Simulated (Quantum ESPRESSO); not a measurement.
# Carriers in Cd3HgTe4 (ordered alloy, x = 0.75, cubic ordering, run in its primitive cell, cell built by hand), part 5 of 7

Wanted: the gap, valleys, effective masses and constant-relaxation-time transport of Cd3HgTe4 (ordered alloy, x = 0.75, cubic ordering, run in its primitive cell, cell built by hand).

Quantum ESPRESSO 7.5; DFT PBEsol, scalar-relativistic, plane waves, GBRV ultrasoft pseudopotentials.

So far, gap on the ground-state mesh (eV): step 2 (a first look on a coarse mesh) 0.254; step 3 (relaxing the structure) 0.224. The relaxed cell has a = 6.502 Å (conventional setting).

The structure was built from a prototype and need not be the compound's stable phase.

### Step 6. Bands along a path

The levels are followed along a path through the zone.

A path through the symmetry points, for the eye.

Contents of bands.in:

```
&CONTROL
  verbosity = 'high'
  calculation = 'bands'
  prefix      = 'x'
  outdir      = './tmp'
  pseudo_dir  = './pseudo'
/
&SYSTEM
  nbnd = 50
  ibrav       = 0
  nat         = 8
  ntyp        = 3
  ecutwfc     = 40.0
  ecutrho     = 240.0
  occupations = 'smearing'
  smearing    = 'gaussian'
  degauss     = 0.002
/
&ELECTRONS
  diago_full_acc = .true.
  diago_thr_init = 1.0d-9
  conv_thr         = 1.0d-12
  mixing_beta      = 0.7
  electron_maxstep = 100
/
ATOMIC_SPECIES
 Cd    112.4140  Cd.upf
 Hg    200.5920  Hg.upf
 Te    127.6000  Te.upf
CELL_PARAMETERS angstrom
     6.501914432    0.000000000    0.000000000
     0.000000000    6.501914432    0.000000000
     0.000000000    0.000000000    6.501914432
ATOMIC_POSITIONS crystal
 Cd     0.000000000   0.000000000   0.500000000
 Cd     0.000000000   0.500000000   0.000000000
 Cd     0.500000000   0.000000000   0.000000000
 Hg     0.500000000   0.500000000   0.500000000
 Te     0.249214628   0.249214628   0.750785372
 Te     0.249214628   0.750785372   0.249214628
 Te     0.750785372   0.249214628   0.249214628
 Te     0.750785372   0.750785372   0.750785372
K_POINTS crystal
 50
   0.000000000  0.000000000  0.000000000 1
   0.000000000  0.062500000  0.000000000 1
   0.000000000  0.125000000  0.000000000 1
   0.000000000  0.187500000  0.000000000 1
   0.000000000  0.250000000  0.000000000 1
   0.000000000  0.312500000  0.000000000 1
   0.000000000  0.375000000  0.000000000 1
   0.000000000  0.437500000  0.000000000 1
      [... 42 more points cut here ...]
```

Launch:

```bash
$ OMP_NUM_THREADS=1 mpirun -n 4 pw.x -nk 4 -in bands.in > bands.out
```

Log:

```text
[banner, memory and clock lines left out]
Program PWSCF v.7.5

     Atomic positions and unit cell read from directory:
     ./tmp/x.save/

     Message from routine setup:
     using ibrav=0 with symmetry is DISCOURAGED, use correct ibrav instead

     G-vector sticks info

     bravais-lattice index     =            0
     lattice parameter (alat)  =      12.2868  a.u.
     unit-cell volume          =    1854.8994 (a.u.)^3
     number of atoms/cell      =            8
     number of atomic types    =            3
     number of electrons       =        72.00
     number of Kohn-Sham states=           50
     kinetic-energy cutoff     =      40.0000  Ry
     charge density cutoff     =     240.0000  Ry
     Exchange-correlation= SLA  PW   PSX  PSC
                           (   1   4  10   8   0   0   0)

     celldm(1)=  12.286838  celldm(2)=   0.000000  celldm(3)=   0.000000
     celldm(4)=   0.000000  celldm(5)=   0.000000  celldm(6)=   0.000000

     crystal axes: (cart. coord. in units of alat)
               a(1) = (   1.000000   0.000000   0.000000 )
               a(2) = (   0.000000   1.000000   0.000000 )
               a(3) = (   0.000000   0.000000   1.000000 )

     reciprocal axes: (cart. coord. in units 2 pi/alat)
               b(1) = (  1.000000  0.000000  0.000000 )
               b(2) = (  0.000000  1.000000  0.000000 )
               b(3) = (  0.000000  0.000000  1.000000 )

     PseudoPot. # 1 for Cd read from file:
     ./pseudo/Cd.upf
     Pseudo is Ultrasoft + core correction, Zval = 12.0
     Using radial grid of  889 points,  6 beta functions with:
                l(1) =   0
                l(2) =   0
                l(3) =   1
                l(4) =   1
                l(5) =   2
                l(6) =   2
     Q(r) pseudized with  6 coefficients,  rinner =    1.000   1.000   1.000
                                                       1.000   1.000

     PseudoPot. # 2 for Hg read from file:
     ./pseudo/Hg.upf
     Pseudo is Ultrasoft + core correction, Zval = 12.0
     Using radial grid of  985 points,  6 beta functions with:
                l(1) =   0
                l(2) =   0
                l(3) =   1
                l(4) =   1
                l(5) =   2
                l(6) =   2
     Q(r) pseudized with  8 coefficients,  rinner =    2.000   2.000   2.000
                                                       2.000   2.000

     PseudoPot. # 3 for Te read from file:
     ./pseudo/Te.upf
     Pseudo is Ultrasoft + core correction, Zval =  6.0
     Using radial grid of  891 points,  5 beta functions with:
                l(1) =   0
                l(2) =   0
                l(3) =   1
                l(4) =   1
                l(5) =   2
     Q(r) pseudized with  6 coefficients,  rinner =    1.800   1.800   1.800
                                                       1.800   1.800

     atomic species   valence    mass     pseudopotential
     Cd               12.00   112.41400     Cd( 1.00)
     Hg               12.00   200.59200     Hg( 1.00)
     Te                6.00   127.60000     Te( 1.00)

     24 Sym. Ops. (no inversion) found

   Cartesian axes

     site n.     atom                  positions (alat units)
         1        Cd     tau(   1) = (   0.0000000   0.0000000   0.5000000  )
         2        Cd     tau(   2) = (   0.0000000   0.5000000   0.0000000  )
         3        Cd     tau(   3) = (   0.5000000   0.0000000   0.0000000  )
         4        Hg     tau(   4) = (   0.5000000   0.5000000   0.5000000  )
         5        Te     tau(   5) = (   0.2492146   0.2492146   0.7507854  )
         6        Te     tau(   6) = (   0.2492146   0.7507854   0.2492146  )
         7        Te     tau(   7) = (   0.7507854   0.2492146   0.2492146  )
         8        Te     tau(   8) = (   0.7507854   0.7507854   0.7507854  )

   Crystallographic axes

     site n.     atom                  positions (cryst. coord.)
         1        Cd     tau(   1) = (  0.0000000  0.0000000  0.5000000  )
         2        Cd     tau(   2) = (  0.0000000  0.5000000  0.0000000  )
         3        Cd     tau(   3) = (  0.5000000  0.0000000  0.0000000  )
         4        Hg     tau(   4) = (  0.5000000  0.5000000  0.5000000  )
         5        Te     tau(   5) = (  0.2492146  0.2492146  0.7507854  )
         6        Te     tau(   6) = (  0.2492146  0.7507854  0.2492146  )
         7        Te     tau(   7) = (  0.7507854  0.2492146  0.2492146  )
         8        Te     tau(   8) = (  0.7507854  0.7507854  0.7507854  )

     number of k points=    50  Gaussian smearing, width (Ry)=  0.0020
                       cart. coord. in units 2pi/alat
        k(    1) = (   0.0000000   0.0000000   0.0000000), wk =   0.0400000
        k(    2) = (   0.0000000   0.0625000   0.0000000), wk =   0.0400000
        k(    3) = (   0.0000000   0.1250000   0.0000000), wk =   0.0400000
        k(    4) = (   0.0000000   0.1875000   0.0000000), wk =   0.0400000
        k(    5) = (   0.0000000   0.2500000   0.0000000), wk =   0.0400000
        k(    6) = (   0.0000000   0.3125000   0.0000000), wk =   0.0400000
        [...]

                       cryst. coord.
        k(    1) = (   0.0000000   0.0000000   0.0000000), wk =   0.0400000
        k(    2) = (   0.0000000   0.0625000   0.0000000), wk =   0.0400000
        k(    3) = (   0.0000000   0.1250000   0.0000000), wk =   0.0400000
        k(    4) = (   0.0000000   0.1875000   0.0000000), wk =   0.0400000
        k(    5) = (   0.0000000   0.2500000   0.0000000), wk =   0.0400000
        k(    6) = (   0.0000000   0.3125000   0.0000000), wk =   0.0400000
        [...]

     Dense  grid:   116489 G-vectors     FFT dimensions: (  64,  64,  64)

     Smooth grid:    63317 G-vectors     FFT dimensions: (  50,  50,  50)

     Dynamical RAM for                 wfc:       6.05 MB

     Dynamical RAM for     wfc (w. buffer):       6.05 MB

     Dynamical RAM for           str. fact:       5.33 MB

     Dynamical RAM for           local pot:       0.00 MB

     Dynamical RAM for          nlocal pot:      14.99 MB

     Dynamical RAM for                qrad:       3.73 MB

     Dynamical RAM for          rho,v,vnew:      11.33 MB

     Dynamical RAM for           G-vectors:       7.15 MB

     Dynamical RAM for          h,s,v(r/c):       0.46 MB

     Dynamical RAM for          <psi|beta>:       0.09 MB

     Dynamical RAM for                 psi:      12.09 MB

     Dynamical RAM for                hpsi:      12.09 MB

     Dynamical RAM for                spsi:      12.09 MB

     Dynamical RAM for      wfcinit/wfcrot:      12.15 MB

     Dynamical RAM for           addusdens:      85.76 MB

     The potential is recalculated from file :
     ./tmp/x.save/charge-density

     negative rho (up, down):  5.970E-02 0.000E+00
     Starting wfcs are   52 randomized atomic wfcs

     Band Structure Calculation
     Davidson diagonalization with overlap

     Computing kpt #:     1  of    13 on this pool

     Computing kpt #:     2  of    13 on this pool

     Computing kpt #:     3  of    13 on this pool

     Computing kpt #:     4  of    13 on this pool

     Computing kpt #:     5  of    13 on this pool

     Computing kpt #:     6  of    13 on this pool

     Computing kpt #:     7  of    13 on this pool

     Computing kpt #:     8  of    13 on this pool

     Computing kpt #:     9  of    13 on this pool

     Computing kpt #:    10  of    13 on this pool

     Computing kpt #:    11  of    13 on this pool

     Computing kpt #:    12  of    13 on this pool

     Computing kpt #:    13  of    13 on this pool

     ethr =  1.00E-09,  avg # of iterations = 66.6

     End of band structure calculation

          k = 0.0000 0.0000 0.0000 (  7881 PWs)   bands (ev):

    -6.2451  -5.6580  -5.6580  -5.6580  -3.1313  -3.1313  -3.1313  -3.0280
    -3.0124  -3.0124  -3.0124  -2.9771  -2.9771  -2.9004  -2.9004  -2.8771
    -2.6543  -2.6543  -2.6543  -1.3592  -1.3592  -1.3253  -1.3253  -1.3253
     0.0762   0.7569   0.7569   3.1410   3.1410   3.1410   3.1949   3.1949
     3.1949   5.1228   5.1228   5.1228   5.3469   7.1245   7.5972   7.5972
     7.5972   7.7109   7.7109   9.5496   9.5496   9.5496  12.3195  13.4891
    13.6895  13.6895

          k = 0.0000 0.0625 0.0000 (  7953 PWs)   bands (ev):

    -6.2397  -5.6635  -5.6581  -5.6581  -3.1306  -3.1306  -3.1297  -3.0267
    -3.0143  -3.0143  -3.0136  -2.9771  -2.9752  -2.9012  -2.9004  -2.8777
    -2.6622  -2.6533  -2.6533  -1.3656  -1.3585  -1.3282  -1.3238  -1.3238
     0.0917   0.7584   0.7821   3.1262   3.1370   3.1370   3.1751   3.1978
     3.1978   4.8306   5.0945   5.0945   5.6399   7.1573   7.5985   7.6448
     7.6448   7.7476   7.7526   9.4933   9.5898   9.5898  12.4020  13.3901
    13.5552  13.5894

          k = 0.0000 0.1250 0.0000 (  7961 PWs)   bands (ev):

    -6.2234  -5.6800  -5.6582  -5.6582  -3.1284  -3.1284  -3.1248  -3.0225
    -3.0194  -3.0194  -3.0162  -2.9769  -2.9699  -2.9039  -2.9003  -2.8795
    -2.6849  -2.6504  -2.6504  -1.3864  -1.3564  -1.3320  -1.3197  -1.3197
     0.1313   0.7625   0.8595   3.0846   3.1047   3.1047   3.1198   3.2296
[...]
13.2630  13.3514

          k = 0.0000 0.1875 0.0000 (  7969 PWs)   bands (ev):

[...]
3.2955   4.0786   4.8881   4.8881   6.3879   7.3498   7.7129   7.9744
     8.0080   8.0080   8.0656   9.1406   9.8913   9.8913  12.6893  12.8982
    12.9969  13.0322

     [... levels at further points cut ...]
          k = 0.5000 0.5000 0.0000 (  7884 PWs)   bands (ev):

    -5.8485  -5.7899  -5.7876  -5.7876  -3.0961  -3.0961  -3.0935  -3.0905
    -3.0780  -2.9503  -2.9503  -2.9416  -2.9207  -2.9207  -2.9203  -2.8327
    -2.8055  -2.8055  -2.6989  -1.4302  -1.4302  -1.3934  -1.3260  -1.3164
     0.6262   1.3039   1.3601   1.3601   2.8703   2.8722   2.8722   2.9625
     4.1749   4.2720   4.3179   4.3179   7.4104   8.0572   8.0572   8.1360
    10.0781  10.1008  10.1250  10.1250  10.5556  10.6068  10.6068  10.7274
    10.8026  10.8035

     XML data file, pseudopotentials, collected wavefunctions
```

Wall time 53 s (4 MPI ranks of AMD EPYC 9R45, shared host); peak memory 0.16 GiB.

Electronic bands along the path, in eV, zero at the Fermi or highest occupied level of the dense run; v1 is the highest filled band, c1 the lowest empty one:

| point | v4 | v3 | v2 | v1 | c1 | c2 | c3 | c4 |
| --- | --- | --- | --- | --- | --- | --- | --- | --- |
| Γ | -2.05 | -0.12 | -0.12 | -0.12 | 0.10 | 1.88 | 2.35 | 2.35 |
| halfway | -1.85 | -1.53 | -0.51 | -0.51 | 1.49 | 2.21 | 2.61 | 2.92 |
| X | -1.32 | -1.32 | -1.19 | -1.19 | 2.20 | 2.64 | 2.98 | 3.02 |
| halfway | -1.67 | -1.63 | -1.02 | -0.94 | 2.27 | 2.81 | 3.21 | 3.36 |
| M | -1.07 | -0.97 | -0.92 | -0.92 | 2.17 | 2.81 | 2.81 | 2.89 |
| halfway | -1.79 | -1.74 | -0.94 | -0.32 | 1.70 | 2.45 | 2.86 | 3.09 |
| Γ | -2.05 | -0.12 | -0.12 | -0.12 | 0.10 | 1.88 | 2.35 | 2.35 |
| halfway | -1.54 | -1.54 | -0.57 | -0.57 | 1.39 | 2.33 | 2.72 | 2.72 |
| R | -0.98 | -0.85 | -0.85 | -0.85 | 0.70 | 1.50 | 1.50 | 1.50 |
| halfway | -1.27 | -1.21 | -1.16 | -1.04 | 1.80 | 2.27 | 2.75 | 2.94 |
| X | -1.32 | -1.32 | -1.19 | -1.19 | 2.20 | 2.64 | 2.98 | 3.02 |
| jump to R | -0.98 | -0.85 | -0.85 | -0.85 | 0.70 | 1.50 | 1.50 | 1.50 |
| halfway | -1.04 | -0.97 | -0.90 | -0.90 | 1.52 | 2.20 | 2.20 | 2.22 |
| M | -1.07 | -0.97 | -0.92 | -0.92 | 2.17 | 2.81 | 2.81 | 2.89 |

On this path the gap is direct, 0.22 eV, with the valence top at Γ and the conduction bottom at Γ.

(Continued in part 6 of 7.)

[Launcher and loader lines and one remark on files are left out of these logs.]

[Logs are printed without paths, hosts, clocks, repeated set-up lines and the standing remarks that a program may print on its own settings, such as how far it seeks lower states.]

[Hosts, paths, dates, database ids (printed as entryN), source tags and the programs' standing remarks are cut or masked in the printed files.]
